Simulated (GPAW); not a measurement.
# 2H-TiCl2 monolayer: work function by functional and basis, part 2 of 2

How far do functional and basis move the work function of 2H-TiCl2 monolayer? Where a layer proves gapped, the work function hangs on where the smearing puts the Fermi level, and the band edges take its place.

GPAW 26.7.0; GPAW, PAW setups; layer in a repeated cell with vacuum, relaxation of atoms and in-plane cell (the session's first sound run).

So far, upper work function (eV): step 3 (plane waves, PBE) 3.84; step 4 (self-consistent run: xc = "vdW-DF2", GPAW, PAW setups, GPAW) 4.42; step 5 (self-consistent run: xc = "revPBE") 3.73; step 6 (OptPBE vdW: xc = "optPBE-vdW", GPAW, PAW setups, GPAW) 4.13; step 7 (self-consistent run: xc = "LDA") 4.09.

### 8. Self-consistent run: xc = "RPBE"

Level of this step: GPAW, PAW setups; slab in vacuum (GPAW).

The same geometry under RPBE, to see how far the functional moves the levels against the vacuum.

run.py reads:

```python
import json
import numpy as np
from ase import Atoms
from gpaw import GPAW, PW

slab = Atoms(
    ['Cl', 'Ti', 'Cl'],
    positions=[
        [0.00000, 1.88930, 9.00000],
        [0.00000, -0.00000, 10.58613],
        [-0.00000, 1.88930, 12.17226]],
    cell=[[3.27236, 0.0, 0.0], [-1.63618, 2.83395, 0.0], [0.0, 0.0, 21.1723]],
    pbc=[True, True, False])

slab.calc = GPAW(mode=PW(400), xc='RPBE', kpts={'size': (9, 9, 1), 'gamma': True},
                 occupations={'name': 'fermi-dirac', 'width': 0.05}, nbands='160%',
                 convergence={'density': 1e-05}, maxiter=200,
                 poissonsolver={'dipolelayer': 'xy'},
                 symmetry={'tolerance': 1e-3}, txt='slab.txt')
result = {}
energy = slab.get_potential_energy()
fermi = slab.calc.get_fermi_level()
v = slab.calc.get_electrostatic_potential().mean((0, 1)) - fermi
n = slab.calc.get_pseudo_density().mean((0, 1))
L = slab.cell[2, 2]
z = np.arange(len(v)) * L / len(v)
low, high = slab.positions[:, 2].min(), slab.positions[:, 2].max()
below, above = np.interp([low - 6.8, high + 6.8], z, v)
slopes = [np.interp(x, z, np.gradient(v, z)) for x in (low - 6.8, high + 6.8)]
eps = np.array([[slab.calc.get_eigenvalues(k, s) for k in range(len(slab.calc.get_ibz_k_points()))]
                for s in range(slab.calc.get_number_of_spins())]) - fermi
top, bottom = eps[eps < 0].max(), eps[eps > 0].min()
dipole = slab.get_dipole_moment()[2]
print(f'energy {energy:.4f} eV, Fermi level {fermi:.4f} eV, dipole {dipole:.5f} e A')
print(f'potential 6.8 A off the faces, from the Fermi level: lower {below:.4f} eV, upper {above:.4f} eV')
print(f'slope of the potential there: lower {slopes[0]:.5f}, upper {slopes[1]:.5f} eV/A')
print(f'nearest levels on the mesh: {top:.4f} and {bottom:.4f} eV')
print('magnetic moment', round(slab.get_magnetic_moment(), 3))
result.update(energy=energy, fermi=fermi, dipole=dipole, below=below, above=above, slopes=slopes, edges=[top, bottom],
              z=z.tolist(), v=v.tolist(), n=n.tolist(), positions=slab.positions.tolist(),
              forces=slab.get_forces(apply_constraint=False).tolist(), moments=slab.get_magnetic_moments().tolist())
json.dump(result, open('result.json', 'w'))
```

Started as:

```bash
> OMP_NUM_THREADS=1 OPENBLAS_NUM_THREADS=1 python run.py
```

Output:

```text
energy -13.7278 eV, Fermi level -0.5032 eV, dipole -0.00041 e A
potential 6.8 A off the faces, from the Fermi level: lower 3.7301 eV, upper 3.7384 eV
slope of the potential there: lower -0.00003, upper 0.00003 eV/A
nearest levels on the mesh: -0.4193 and 0.5030 eV
magnetic moment 0.0
```

The job ended after 10 s (1 thread of AMD EPYC 9R14 (Zen 4), shared host; peak memory 0.18 GiB).

Numbers from this step:

```
levels nearest the Fermi level on the mesh : -0.4193, 0.5030 eV from the Fermi level
upper work function                        : 3.738 eV
lower work function                        : 3.730 eV
upper ionisation energy                    : 4.158 eV
```

Table of electrostatic potential energy of an electron (without an applied field's), less the Fermi level, planar mean by z:

```csv
z (Å),"electrostatic potential energy of an electron (without an applied field's), less the Fermi level, planar mean (eV)"
0,3.73
1,3.73
2,3.73
3,3.73
4,3.73
5,3.73
6,3.73
7,3.67
8,2.12
9,-19.0
10,-7.32
11,-10.4
12,-16.6
13,0.808
14,3.64
15,3.73
16,3.74
17,3.74
18,3.74
19,3.74
20,3.74
21,3.74
```

The highest filled level lies 0.419 eV under the Fermi level, so the ionisation energy from the upper face is 3.738 + 0.419 = 4.158 eV, against 4.255 eV in the base run.

### 9. Real-space grid: mode = "fd"

A real-space grid is a second complete basis, so it checks the plane-wave result.

Changes to run.py since step 8:

```diff
@@ -3,3 +3,3 @@
 from ase import Atoms
-from gpaw import GPAW, PW
+from gpaw import GPAW
 
@@ -14,3 +14,3 @@
 
-slab.calc = GPAW(mode=PW(400), xc='RPBE', kpts={'size': (9, 9, 1), 'gamma': True},
+slab.calc = GPAW(mode='fd', h=0.18, xc='PBE', kpts={'size': (9, 9, 1), 'gamma': True},
                  occupations={'name': 'fermi-dirac', 'width': 0.05}, nbands='160%',
```

Output:

```text
energy -14.8417 eV, Fermi level -3.8397 eV, dipole -0.00043 e A
potential 6.8 A off the faces, from the Fermi level: lower 3.8356 eV, upper 3.8439 eV
slope of the potential there: lower -0.00000, upper 0.00000 eV/A
nearest levels on the mesh: -0.4190 and 0.5023 eV
magnetic moment 0.0
```

Run time: 41 s. Hardware: 1 thread; peak memory 0.37 GiB.

Numbers from this step:

* dipole along the normal: -4.32e-4 e·Å
* levels nearest the Fermi level on the mesh: -0.4190, 0.5023 eV from the Fermi level
* upper work function: 3.844 eV
* lower work function: 3.836 eV
* upper ionisation energy: 4.263 eV

The electrostatic potential energy of an electron (without an applied field's), less the Fermi level, planar mean by z:

```csv
z (Å),"electrostatic potential energy of an electron (without an applied field's), less the Fermi level, planar mean (eV)"
0.0,3.84
0.5,3.84
1.0,3.84
1.5,3.84
2.0,3.84
2.5,3.84
3.0,3.84
3.5,3.84
4.0,3.84
4.5,3.84
5.0,3.84
5.5,3.83
6.0,3.83
6.5,3.82
7.0,3.78
7.5,3.54
8.0,2.22
8.5,-4.74
9.0,-18.9
9.5,-7.35
10.0,-7.16
10.5,-16.1
11.0,-10.3
11.5,-5.29
12.0,-16.5
12.5,-10.2
13.0,0.917
13.5,3.32
14.0,3.75
14.5,3.82
15.0,3.84
15.5,3.84
16.0,3.84
16.5,3.84
17.0,3.84
17.5,3.84
18.0,3.84
18.5,3.84
19.0,3.84
19.5,3.84
20.0,3.84
20.5,3.84
21.0,3.84
```

The highest filled level lies 0.419 eV under the Fermi level, so the ionisation energy from the upper face is 3.844 + 0.419 = 4.263 eV, against 4.255 eV in the base run.

### 10. Atomic orbitals: mode = "lcao"

Atom-centred orbitals end a few angstrom from the surface, which tests how much the density's tail matters.

Changes to run.py since step 9:

```diff
@@ -14,4 +14,4 @@
 
-slab.calc = GPAW(mode='fd', h=0.18, xc='PBE', kpts={'size': (9, 9, 1), 'gamma': True},
-                 occupations={'name': 'fermi-dirac', 'width': 0.05}, nbands='160%',
+slab.calc = GPAW(mode='lcao', basis='dzp', h=0.18, xc='PBE', kpts={'size': (9, 9, 1), 'gamma': True},
+                 occupations={'name': 'fermi-dirac', 'width': 0.05}, nbands='120%',
                  convergence={'density': 1e-05}, maxiter=200,
```

Output:

```text
energy -14.2307 eV, Fermi level -3.7871 eV, dipole -0.00043 e A
potential 6.8 A off the faces, from the Fermi level: lower 3.7829 eV, upper 3.7912 eV
slope of the potential there: lower 0.00000, upper 0.00000 eV/A
nearest levels on the mesh: -0.4334 and 0.5167 eV
magnetic moment 0.0
```

Elapsed: 38 s, on 1 thread; peak memory 0.24 GiB.

Numbers from this step:

```
levels nearest the Fermi level on the mesh : -0.4334, 0.5167 eV from the Fermi level
upper work function                        : 3.791 eV
lower work function                        : 3.783 eV
upper ionisation energy                    : 4.225 eV
```

The highest filled level lies 0.433 eV under the Fermi level, so the ionisation energy from the upper face is 3.791 + 0.433 = 4.225 eV, against 4.255 eV in the base run.

### 11. Cost and result by level

Times are for 1 thread of AMD EPYC 9R14 (Zen 4), shared host. Results by setting:

```csv
no.,run,upper ionisation energy (eV),time,memory (GiB)
1,pw,4.255,9.8 s,0.18
2,vdW DF2,4.773,17 s,0.32
3,revPBE,4.153,9.8 s,0.18
4,optPBE vdW,4.537,17 s,0.32
5,LDA,4.502,9 s,0.18
6,RPBE,4.158,10 s,0.18
7,fd,4.263,41 s,0.37
8,lcao,4.225,38 s,0.24
```

### 12. Side by side

Results and costs are gathered.

This step: comparison of work functions, dipole and cost (GPAW 26.7.0).

Ladder, by row:

```csv
step,code,"work function, upper (eV)","work function, lower (eV)",dipole (e Å),wall time (s),peak memory (GiB),threads
pw,GPAW,3.836,3.828,-4.07e-4,9.83,0.18,1
vdW-DF2,GPAW,4.418,4.41,-4.07e-4,16.76,0.32,1
revPBE,GPAW,3.732,3.724,-4.07e-4,9.81,0.18,1
optPBE-vdW,GPAW,4.126,4.117,-4.07e-4,17.24,0.32,1
LDA,GPAW,4.088,4.08,-4.07e-4,9.02,0.18,1
RPBE,GPAW,3.738,3.73,-4.07e-4,10.26,0.18,1
fd,GPAW,3.844,3.836,-4.32e-4,41.35,0.37,1
lcao,GPAW,3.791,3.783,-4.32e-4,38.32,0.24,1
```

### 13. What came out

```
work function, upper and lower face (Fermi level placed in the gap by the smearing) : 3.836 and 3.828 eV
ionisation energy from the upper face (highest filled level on the mesh)            : 4.25 eV
electron affinity from the upper face (lowest empty Kohn-Sham level on the mesh)    : 3.33 eV
dipole along the normal                                                             : -4.1e-4 e Å
```

What this shows: With plane waves and PBE the ionisation energy from the upper face is 4.25 eV and the Kohn-Sham electron affinity 3.33 eV. The levels nearest the Fermi level on the mesh lie 0.921 eV apart, so the slab is gapped there: the smearing puts the Fermi level inside the gap, and from either face the ionisation energy is the work function plus 0.42 eV. Both are Kohn-Sham levels on the mesh, and semilocal gaps are too small, so the affinity tends to come out too large and the ionisation energy too small. Work functions of a gapped slab move with the place of the Fermi level in the gap; over the runs without a planted fault the highest filled level on the mesh lies 4.15 (revPBE) to 4.77 eV (vdW-DF2) under the upper vacuum level. The starting lattice was a guess from atomic radii; the relaxation moved it by -3 %. The small printed dipole stands for a step of 7.9 meV from the lower to the upper face, and the probes find 8.3 meV; values this small are near the numerical noise of both. The layer's cell and atoms come from the relaxation; spin-orbit coupling and temperature are left out.

[Logs are printed without paths, hosts, clocks, repeated set-up lines and the standing remarks that a program may print on its own settings, such as how far it seeks lower states.]

[Hosts, paths, dates, database ids (printed as entryN), source tags and the programs' standing remarks are cut or masked in the printed files.]
